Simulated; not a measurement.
# 1T-TiSe2 bilayer (AA) in a perpendicular field, part 2 of 4

Wanted: the out-of-plane response of the 1T-TiSe2 bilayer (AA). A positive field points along +c.

Plane-wave DFT, LDA, built-in PAW (the session's first sound run).

So far. Step 2 (Relaxation): The lattice constant a goes from 3.540 to 3.428 Å.

## 3. Single point, field 0, start network

A sawtooth potential applies the field, turning back in the middle of the vacuum. With the dipole correction the typed value is the field outside the slab. The induced dipole is small, so the SCF threshold is tight.

The cell differs from the one that the last finished run ended in (c 50.810 → 26.949 Å).

Input file input.yaml:

```yaml
crystal:
  lattice:
    - [3.4283135551, 0.0, 0.0]
    - [-1.7141567775, 2.9690066308, 0.0]
    - [0.0, 0.0, 26.9487737475]
  atoms:
    - { symbol: Se, position: [0.6666666667, 0.3333333333, 0.3339669584] }
    - { symbol: Ti, position: [0.0, 0.0, 0.3915085605] }
    - { symbol: Se, position: [0.3333333333, 0.6666666667, 0.448621101] }
    - { symbol: Se, position: [0.6666666667, 0.3333333333, 0.551378899] }
    - { symbol: Ti, position: [0.0, 0.0, 0.6084914395] }
    - { symbol: Se, position: [0.3333333333, 0.6666666667, 0.6660330416] }
kpoints:
  mp_grid: { grid: [18, 18, 1] }
  band_path:
    path: [[0, 0, 0], [0.5, 0, 0], [0.33333333, 0.33333333, 0], [0, 0, 0]]
    npoints: 16
hamiltonian:
  xc: lda
scf:
  occupations: { method: fermi_dirac, width: 0.02585 }
  convergence: { dr2_threshold: 1.0e-10 }
efield:
  axis: 3
  dipole_correction: true
  ramp_position: 0.97
  ramp_width: 0.06
  amplitude: 0
output:
  dos: { projected: true, e_range: [-6, 5] }
  bader: true
  write_potential: true
  write_density: true
  volumetric_format: npy
  elf: true
```

Run with:

```console
dft run input.yaml --threads 4 --pin off --max-ram 12288MiB --backend cpu --events-out ev --progress --plain --runs-dir out
```

Numbers of over 12 decimals in the logs are rounded to 6 here.

Output:

```text
[...]
Crystal: 6 atoms, lattice volume = 274.303 Å³
Basis set: ecut = 420 eV, 5359 PW (Γ)
Bands: 53, of which v1, the nominal top of the filled ones, is band 44 counted from 1 (43 counted from 0)
Symmetry: 6 space group operations
k-points: 37 of 324 (time reversal used)
[...]
SCF iter   1: F=—  HF=-26440.398410 eV  |F-HF|=—  |Δ(HF+E_count)|=         —  Δρ=3.50e-3  dr2=3.57e-2  ethr=1.77e-3  p=0.000 e·Å  D=1.49e-13 V/Å  ΔV_dip=-0.00 eV  dr2_dipole=3.03e-8  V_vac-E_F(+/−)=5.61/5.61 eV  ⟨swp⟩=8.4  Hψ=7574  notcnv=0  defer=7
efield: sawtooth ramp at fractional position 0.9700 (set: `efield.ramp_position`, or a place that a band, a saddle search or an elastic batch's reference lends), width 0.0600; the density the first Hamiltonian is built on has a dipole p = 0.000 e·Å; the dipole correction subtracts the counter field D = 1.49e-13 V/Å, which shifts the + side's vacuum level by -0.00 eV against the − side's; the planar-averaged density in the ramp window peaks in size at 1.2e-5 e/Å³
[...]
SCF iter   2: F=—  HF=-26440.397083 eV  |F-HF|=—  |Δ(HF+E_count)|=   1.33e-3  Δρ=1.77e-3  dr2=3.21e-2  ethr=4.06e-5  p=0.000 e·Å  D=1.30e-5 V/Å  ΔV_dip=-0.00 eV  dr2_dipole=1.55e-10  V_vac-E_F(+/−)=5.60/5.60 eV  ⟨swp⟩=3.8  Hψ=4914  notcnv=0  defer=105
[...]
SCF iter  10: F=-26440.393418 eV  HF=-26440.393418 eV  |F-HF|=4.73e-11  |Δ(HF+E_count)|=  7.64e-11  Δρ=3.04e-8  dr2=9.44e-12  ethr=1.00e-12  p=-0.000 e·Å  D=-3.63e-9 V/Å  ΔV_dip=0.00 eV  dr2_dipole=7.26e-15  V_vac-E_F(+/−)=5.54/5.54 eV  ⟨swp⟩=9.1  Hψ=5410  notcnv=0
SCF 1 converged in 10 iterations: F = -26440.393418 eV  dr2 = 9.44e-12
[...]
NSCF: frozen V_eff on 49 k-points
efield: sawtooth ramp at fractional position 0.9700 (kept from the solve that this one continues, or follows in the run), width 0.0600; the density the first Hamiltonian is built on has a dipole p = -0.000 e·Å; the dipole correction subtracts the counter field D = -3.63e-9 V/Å, which shifts the + side's vacuum level by +0.00 eV against the − side's; the planar-averaged density in the ramp window peaks in size at 7.7e-6 e/Å³
[...]
SCF converged after 10 iterations
Free energy (F): -26440.393418 eV
[...]
Internal energy: -26440.388831 eV  (E = F + TS)
E sigma→0 (E₀):  -26440.391124 eV
Entropy (-TS):   -0.004587 eV (-0.764 meV/atom)
Fermi energy:    1.494510 eV
Dipole field:    D = 0.000000 V/Å  (p = 0.000000 e·Å, saw-weighted, corrected)
Work function:   Φ+ = 5.5379 eV   Φ− = 5.5379 eV
Levels:          The Fermi level and band energies are counted from a zero that moves with the ramp; work functions are not
[...]
--- Band table (eV; the first three rows and the last of 37) ---
  k-point 0: bands = [... 40 lower, 2.0334, 2.0334, 2.0449, 2.0449, 2.1125, 2.1125, 2.1720, 2.2708, ... 5 higher]
  k-point 1: bands = [... 40 lower, 1.4970, 1.6119, 1.6764, 1.7668, 2.1164, 2.2278, 2.4456, 2.5205, ... 5 higher]
  k-point 2: bands = [... 40 lower, 0.8481, 1.0085, 1.2971, 1.4136, 2.0616, 2.1889, 2.7067, 2.7506, ... 5 higher]
  k-point 36: bands = [... 40 lower, -1.0139, -1.0139, -0.7200, -0.7200, 2.8304, 2.8350, 2.9380, 2.9380, ... 5 higher]
--- Bader charges: 6 sites ---
  site symbol  charge [e]  shift [e]
     0     Se     -0.7381     0.0000
     1     Ti      1.4712     0.0001
     2     Se     -0.7331     0.0001
     3     Se     -0.7331     0.0001
     4     Ti      1.4712     0.0001
     5     Se     -0.7381     0.0000
  estimated error of the sums over rays = 6.9e-4 e
```

The job ended after 40 s (4 threads of Arm Neoverse V1, shared host; peak memory 0.99 GiB).

In the SCF lines HF is the Harris–Foulkes energy and dr2 the Hartree energy of the density residual, in eV; the loop may stop once dr2 is under the threshold and the program's other checks hold. Hψ counts applications of the Hamiltonian.

This step gave:

```
energy at zero smearing   : -26440.3911 eV
work function, upper face : 5.538 eV
dipole along the normal   : 1.43e-7 e·Å
```

Running mean over a fixed 2.7 Å (it still follows the layers) of the planar mean; the ramp of the sawtooth is left out. Table of electron's electrostatic potential energy less the Fermi level by z:

z (Å), electron's electrostatic potential energy less the Fermi level (eV) and a bar from the least value:
```
      3.5       5.54 ##############################
      4.0       5.54 ##############################
      4.5       5.54 ##############################
      5.0       5.54 ##############################
      5.5       5.53 ##############################
      6.0       5.50 ##############################
      6.5       5.35 ##############################
      7.0       4.67 ############################
      7.5       3.14 ########################
      8.0       1.35 ###################
      8.5      -0.61 ##############
      9.0      -2.86 #########
      9.5      -5.13 ###
     10.0      -6.11 #
     10.5      -6.36 
     11.0      -6.24 
     11.5      -5.56 ##
     12.0      -3.50 #######
     12.5      -1.39 #############
     13.0      -0.34 ###############
     13.5      -0.14 ################
     14.0      -0.39 ###############
     14.5      -1.57 ############
     15.0      -3.75 #######
     15.5      -5.67 ##
     16.0      -6.27 
     16.5      -6.35 
     17.0      -6.06 #
     17.5      -4.94 ####
     18.0      -2.61 #########
     18.5      -0.41 ###############
     19.0       1.54 ####################
     19.5       3.32 ########################
     20.0       4.78 ############################
     20.5       5.38 ##############################
     21.0       5.50 ##############################
     21.5       5.53 ##############################
     22.0       5.54 ##############################
     22.5       5.54 ##############################
     23.0       5.54 ##############################
     23.5       5.54 ##############################
```

The density of states has structure finer than the step of the table below, so its rows give means over 0.25 eV, whole bins alone (the curve runs from -6 to 1.99 eV). Peaks (eV: height): -4.130: 14.4, -2.750: 12.4, -2.140: 14.6, 0.730: 9.01, 1.440: 11.1, 1.610: 27.1, 1.860: 20.2.

The density of states by energy, zero at the Fermi level; means over each step:

energy (eV), density of states (states/eV a cell) and a bar:
```
    -5.75        0.0 
    -5.50        0.6 ##
    -5.25        2.4 ######
    -5.00        2.8 #######
    -4.75        4.4 ############
    -4.50        5.1 ##############
    -4.25        4.2 ###########
    -4.00        5.9 ################
    -3.75        2.9 ########
    -3.50        3.4 #########
    -3.25        3.8 ##########
    -3.00        4.8 #############
    -2.75        8.2 ######################
    -2.50        6.8 ##################
    -2.25        9.4 #########################
    -2.00        7.0 ###################
    -1.75        4.7 #############
    -1.50        5.4 ##############
    -1.25        4.5 ############
    -1.00        3.5 #########
    -0.75        2.7 #######
    -0.50        1.8 #####
    -0.25        0.9 ###
     0.00        1.8 #####
     0.25        2.9 ########
     0.50        5.0 #############
     0.75        4.5 ############
     1.00        2.5 #######
     1.25        4.2 ###########
     1.50       11.2 ##############################
     1.75        9.9 ###########################
```

Projected DOS per atom over height of the atomic layer and energy from the Fermi level. Layers: Se Ti Se Se Ti Se from below.

Ten even steps from '0' (0.00 states/eV) to '9' (4.10 states/eV), each cell a mean:
```
190091
191191
020020
040040
030030
010010
000000
101101
101101
212212
212212
333333
222222
223322
111111
100001
312213
201102
113311
001100
000000
000000
```
Columns: height of the atomic layer (Å) from 9 to 17.9 (not evenly spaced); rows upwards: energy from the Fermi level (eV) from -5.96 to 1.96.

Electronic bands along the path, in eV, zero at the Fermi level:

```tsv
point	band 41	band 42	band 43	band 44	band 45	band 46	band 47	band 48
Γ	0.54	0.54	0.55	0.55	0.62	0.62	0.68	0.78
halfway	-1.44	-0.88	-0.78	-0.72	0.22	0.36	1.51	1.59
M	-2.27	-1.52	-1.08	-0.82	-0.20	-0.01	1.59	1.59
halfway	-2.41	-2.18	-2.12	-1.79	0.64	0.88	1.62	1.65
K	-2.51	-2.51	-2.21	-2.21	1.34	1.34	1.44	1.44
halfway	-1.85	-1.83	-1.24	-0.91	0.66	0.78	1.27	1.47
Γ	0.54	0.54	0.55	0.55	0.62	0.62	0.68	0.78
```

ELF in the ca plane at fractional y = 0.000, with atoms of Ti within 0.2 Å of it. It is the smooth field of the valence electrons, not physical close to the nuclei.

Values, 5 rows by 16 columns, each cell a mean:
```
0.00 0.00 0.00 0.00 0.00 0.01 0.11 0.23 0.40 0.38 0.23 0.07 0.12 0.21 0.46 0.32
0.00 0.00 0.00 0.00 0.00 0.09 0.48 0.64 0.29 0.32 0.65 0.26 0.42 0.61 0.22 0.42
0.00 0.00 0.00 0.00 0.01 0.17 0.64 0.72 0.44 0.48 0.72 0.35 0.53 0.71 0.35 0.58
0.00 0.00 0.00 0.00 0.00 0.06 0.36 0.55 0.28 0.29 0.55 0.20 0.34 0.51 0.26 0.35
0.00 0.00 0.00 0.00 0.00 0.01 0.06 0.14 0.38 0.37 0.14 0.04 0.08 0.15 0.41 0.32
```
Columns run along c (16.0 Å, from fractional 0.07 to 0.66 of the cell), rows up along a (3.4 Å). Atoms in or near the plane, at fractional coordinates: Ti at (0.39, 0.00), Ti at (0.61, 0.00).

Valence density in the ca plane at fractional y = 0.000, with atoms of Ti within 0.2 Å of it. It is the smooth field of the valence electrons, not physical close to the nuclei.

Ten steps, logarithmic in the rise over the least value, from '0' (0.00 × 1e0 e/Å³) to '9' (9.73 × 1e0 e/Å³), each cell a mean:
```
00000000000000000001125899621110000112589862
00000000000000000011223576422210001122367642
00000000000000000112332232233221112233223223
00000000000000000123333222233321112333322223
00000000000000000123333222233322112333322223
00000000000000000123333222233321112333222223
00000000000000000012223444322211011222344432
00000000000000000011224788522110001122478752
00000000000000000001125999631100000112699962
```
Columns run along c (16.0 Å, from fractional 0.07 to 0.66 of the cell), rows up along a (3.4 Å). Atoms in or near the plane, at fractional coordinates: Ti at (0.39, 0.00), Ti at (0.61, 0.00).

Electrostatic potential energy in the ca plane at fractional y = 0.000, with atoms of Ti within 0.2 Å of it. With pseudopotentials it is smooth inside the atoms' cores, unlike the true potential.

Ten even steps from '0' (-35 eV) to '9' (7 eV), each cell a mean:
```
99999999999999999999973000268999999997300027
99999999999999999999986312588999999988621258
99999999999999999998888767888899999888876788
99999999999999999987778888887789998777888888
99999999999999999987678898876789998767889887
99999999999999999998788888887889998878888888
99999999999999999999887544788999999988754578
99999999999999999999984100378999999998400047
99999999999999999999973000168999999997200027
```
Columns run along c (16.0 Å, from fractional 0.07 to 0.66 of the cell; values clipped at the 3rd and 97th percentile), rows up along a (3.4 Å). Atoms in or near the plane, at fractional coordinates: Ti at (0.39, 0.00), Ti at (0.61, 0.00).

The work function of the upper face is 5.54 eV.

## 4. Single point, field 0.1 V/Å

Changes to input.yaml since step 3:

```diff
@@ -25,8 +25,6 @@
   dipole_correction: true
-  ramp_position: 0.97
-  ramp_width: 0.06
-  amplitude: 0
+  ramp_position: 0.9592
+  ramp_width: 0.0816
+  amplitude: 0.1
 output:
-  dos: { projected: true, e_range: [-6, 5] }
-  bader: true
   write_potential: true
@@ -34,2 +32 @@
   volumetric_format: npy
-  elf: true
```

Output:

```text
[...]
Crystal: 6 atoms, lattice volume = 274.303 Å³
Basis set: ecut = 420 eV, 5359 PW (Γ)
Bands: 53, of which v1, the nominal top of the filled ones, is band 44 counted from 1 (43 counted from 0)
Symmetry: 6 space group operations
k-points: 37 of 324 (time reversal used)
[...]
k-point 0: bands = [... 40 lower, 2.0321, 2.0321, 2.0455, 2.0455, 2.1119, 2.1119, 2.1716, 2.2707, ... 5 higher]
  k-point 1: bands = [... 40 lower, 1.4965, 1.6118, 1.6758, 1.7667, 2.1160, 2.2275, 2.4450, 2.5201, ... 5 higher]
  k-point 2: bands = [... 40 lower, 0.8478, 1.0082, 1.2965, 1.4134, 2.0611, 2.1887, 2.7062, 2.7500, ... 5 higher]
  k-point 36: bands = [... 40 lower, -1.0178, -1.0110, -0.7273, -0.7130, 2.8284, 2.8363, 2.9365, 2.9387, ... 5 higher]
[key lines of the parts left out:]
SCF converged after 11 iterations
Free energy (F): -26440.396549 eV
Fermi energy:    1.494115 eV
Dipole field:    D = 0.041313 V/Å  (p = 0.062626 e·Å, saw-weighted, corrected)
```

The job ended after 29 s (4 threads; peak memory 0.93 GiB).

The dipole is 0.0626 e·Å.

## 5. Single point, field -0.1 V/Å

Changes to input.yaml since step 4:

```diff
@@ -27,3 +27,3 @@
   ramp_width: 0.0816
-  amplitude: 0.1
+  amplitude: -0.1
 output:
```

Output:

```text
[...]
Crystal: 6 atoms, lattice volume = 274.303 Å³
Basis set: ecut = 420 eV, 5359 PW (Γ)
Bands: 53, of which v1, the nominal top of the filled ones, is band 44 counted from 1 (43 counted from 0)
Symmetry: 6 space group operations
k-points: 37 of 324 (time reversal used)
[...]
k-point 0: bands = [... 40 lower, 2.0321, 2.0321, 2.0455, 2.0455, 2.1119, 2.1119, 2.1716, 2.2707, ... 5 higher]
  k-point 1: bands = [... 40 lower, 1.4965, 1.6118, 1.6758, 1.7667, 2.1160, 2.2275, 2.4450, 2.5201, ... 5 higher]
  k-point 2: bands = [... 40 lower, 0.8478, 1.0082, 1.2965, 1.4134, 2.0611, 2.1886, 2.7062, 2.7500, ... 5 higher]
  k-point 36: bands = [... 40 lower, -1.0178, -1.0110, -0.7273, -0.7130, 2.8284, 2.8363, 2.9365, 2.9387, ... 5 higher]
[key lines of the parts left out:]
SCF converged after 11 iterations
Free energy (F): -26440.396549 eV
Fermi energy:    1.494115 eV
Dipole field:    D = -0.041313 V/Å  (p = -0.062627 e·Å, saw-weighted, corrected)
```

Wall time 29 s (4 threads); peak memory 0.93 GiB; 1.9 min of CPU time.

The dipole is -0.0626 e·Å.

## 6. Atoms held, field 0.5 V/Å

Changes to input.yaml since step 5:

```diff
@@ -25,5 +25,5 @@
   dipole_correction: true
-  ramp_position: 0.9592
-  ramp_width: 0.0816
-  amplitude: -0.1
+  ramp_position: 0.8986
+  ramp_width: 0.2029
+  amplitude: 0.5
 output:
```

Output:

```text
[...]
Crystal: 6 atoms, lattice volume = 274.303 Å³
Basis set: ecut = 420 eV, 5359 PW (Γ)
Bands: 53, of which v1, the nominal top of the filled ones, is band 44 counted from 1 (43 counted from 0)
Symmetry: 6 space group operations
k-points: 37 of 324 (time reversal used)
[...]
k-point 0: bands = [... 40 lower, 2.0122, 2.0122, 2.0476, 2.0476, 2.0978, 2.0978, 2.1615, 2.2668, ... 5 higher]
  k-point 1: bands = [... 40 lower, 1.4826, 1.6077, 1.6618, 1.7627, 2.1045, 2.2207, 2.4301, 2.5096, ... 5 higher]
  k-point 2: bands = [... 40 lower, 0.8399, 1.0010, 1.2831, 1.4089, 2.0498, 2.1823, 2.6944, 2.7352, ... 5 higher]
  k-point 36: bands = [... 40 lower, -1.0455, -1.0110, -0.7597, -0.6890, 2.8077, 2.8392, 2.9213, 2.9321, ... 5 higher]
[key lines of the parts left out:]
SCF converged after 13 iterations
Free energy (F): -26440.471732 eV
Fermi energy:    1.484168 eV
Dipole field:    D = 0.206724 V/Å  (p = 0.313371 e·Å, saw-weighted, corrected)
```

Run time: 31 s. Hardware: 4 threads; peak memory 0.93 GiB.

The dipole is 0.313 e·Å.

## 7. Atoms held, field -0.3 V/Å

Changes to input.yaml since step 6:

```diff
@@ -25,6 +25,8 @@
   dipole_correction: true
-  ramp_position: 0.8986
-  ramp_width: 0.2029
-  amplitude: 0.5
+  ramp_position: 0.9565
+  ramp_width: 0.087
+  amplitude: -0.3
 output:
+  dos: { projected: true, e_range: [-6, 5] }
+  bader: true
   write_potential: true
@@ -32 +34,2 @@
   volumetric_format: npy
+  elf: true
```

Output:

```text
[...]
Crystal: 6 atoms, lattice volume = 274.303 Å³
Basis set: ecut = 420 eV, 5359 PW (Γ)
Bands: 53, of which v1, the nominal top of the filled ones, is band 44 counted from 1 (43 counted from 0)
Symmetry: 6 space group operations
k-points: 37 of 324 (time reversal used)
[...]
k-point 36: bands = [... 40 lower, -1.0291, -1.0086, -0.7427, -0.7000, 2.8198, 2.8393, 2.9308, 2.9374, ... 5 higher]
--- Bader charges: 6 sites ---
  site symbol  charge [e]  shift [e]
     0     Se     -0.7231     0.0000
     1     Ti      1.4721     0.0001
     2     Se     -0.7334     0.0001
     3     Se     -0.7327     0.0001
     4     Ti      1.4703     0.0001
     5     Se     -0.7531     0.0000
  estimated error of the sums over rays = 6.9e-4 e
[key lines of the parts left out:]
SCF converged after 11 iterations
Free energy (F): -26440.421604 eV
Fermi energy:    1.490949 eV
Dipole field:    D = -0.123972 V/Å  (p = -0.187928 e·Å, saw-weighted, corrected)
```

It took 42 s on 4 threads; peak memory 0.98 GiB; 2.8 min of CPU time.

The dipole is -0.188 e·Å.

## 8. Response, atoms held

This step: plane-wave DFT, LDA, built-in PAW; response to a field along the normal, atoms held.

The dipoles give the slope, and the difference of two potentials shows where the field is screened.

This step gave:

| Quantity | Value |
| --- | --- |
| equivalent conductor thickness p/(ε₀AE) | 11.13 Å |
| distance between the outer atoms | 8.949 Å |

Dipole of the cell against applied field:

```tsv
applied field (V/Å)	dipole of the cell (e·Å)
-0.300	-0.188
-0.100	-0.0626
0.000	0
0.100	0.0626
0.500	0.313
```

Local field over the applied field, running mean. From the potentials at -0.1 and 0.1 V/Å; running mean over 2.5 Å. Local field over applied field against z:

z (Å), local field over applied field and a bar:
```
      4.5      0.999 ##############################
      5.0      0.996 ##############################
      5.5      0.987 ##############################
      6.0      0.964 #############################
      6.5      0.906 ###########################
      7.0      0.793 ########################
      7.5      0.630 ###################
      8.0      0.453 #############
      8.5      0.277 ########
      9.0      0.132 ####
      9.5      0.054 #
     10.0      0.025 
     10.5      0.013 
     11.0      0.012 
     11.5      0.016 
     12.0      0.014 
     12.5      0.016 
     13.0      0.019 
     13.5      0.019 
     14.0      0.019 
     14.5      0.016 
     15.0      0.014 
     15.5      0.015 
     16.0      0.012 
     16.5      0.014 
     17.0      0.027 
     17.5      0.059 #
     18.0      0.145 ####
     18.5      0.295 #########
     19.0      0.471 ##############
     19.5      0.648 ###################
     20.0      0.807 ########################
     20.5      0.915 ###########################
     21.0      0.967 #############################
     21.5      0.989 ##############################
     22.0      0.996 ##############################
     22.5      0.999 ##############################
```

The induced electron density oscillates, so the rows of the table below give means over windows of 2.81 Å about each position, cut where the curve ends. Its maxima inside the range that stand out by 2 % of the span (Å: e/Å³ per V/Å): 8.0: 0.00362, 9.4: 8.6e-4, 11.2: 4.1e-4, 14.0: 3.5e-4, 16.7: 7.8e-4, 18.0: -6.1e-4. Its minima: 9.0: 6.1e-4, 10.2: -7.8e-4, 12.9: -3.5e-4, 15.7: -4.1e-4, 17.5: -8.6e-4, 18.9: -0.00362.

Electrons, planar mean, per unit field. Induced electron density against z; means over each step:

```tsv
z (Å)	induced electron density (e/Å³ per V/Å)
5.48	1.7e-4
8.29	0.00183
11.10	-4.2e-5
13.91	-6.9e-6
16.72	-1.7e-4
19.53	-0.00176
22.34	-3.9e-5
```

By hand: between -0.1 and 0.1 V/Å the dipole changes by 0.1253 e·Å, a slope of 0.6263 e·Å²/V. A perfect conductor of thickness t has p = ε₀AEt, so t = 180.95 × 0.6263 / 10.179 = 11.13 Å (e/ε₀ = 180.95 V·Å, A in Å²).

The induced dipole is that of a conductor 11.13 Å thick.

[end of part 2 of 4]

[Logs are printed without paths, hosts, clocks, repeated set-up lines and the standing remarks that a program may print on its own settings, such as how far it seeks lower states.]

[Hosts, paths, dates, database ids (printed as entryN), source tags and the programs' standing remarks are cut or masked in the printed files.]

[Maps of the electrostatic potential energy from the program leave out the sawtooth potential of an applied field or a dipole correction, so their vacuum need not be flat; planar profiles and work functions include it.]

[The density of states shown here was stored with 400 of the rows of the run's finer table, so its peaks can read low, often by over a quarter, or be missed, and its means over a window can be off by a tenth or more.]
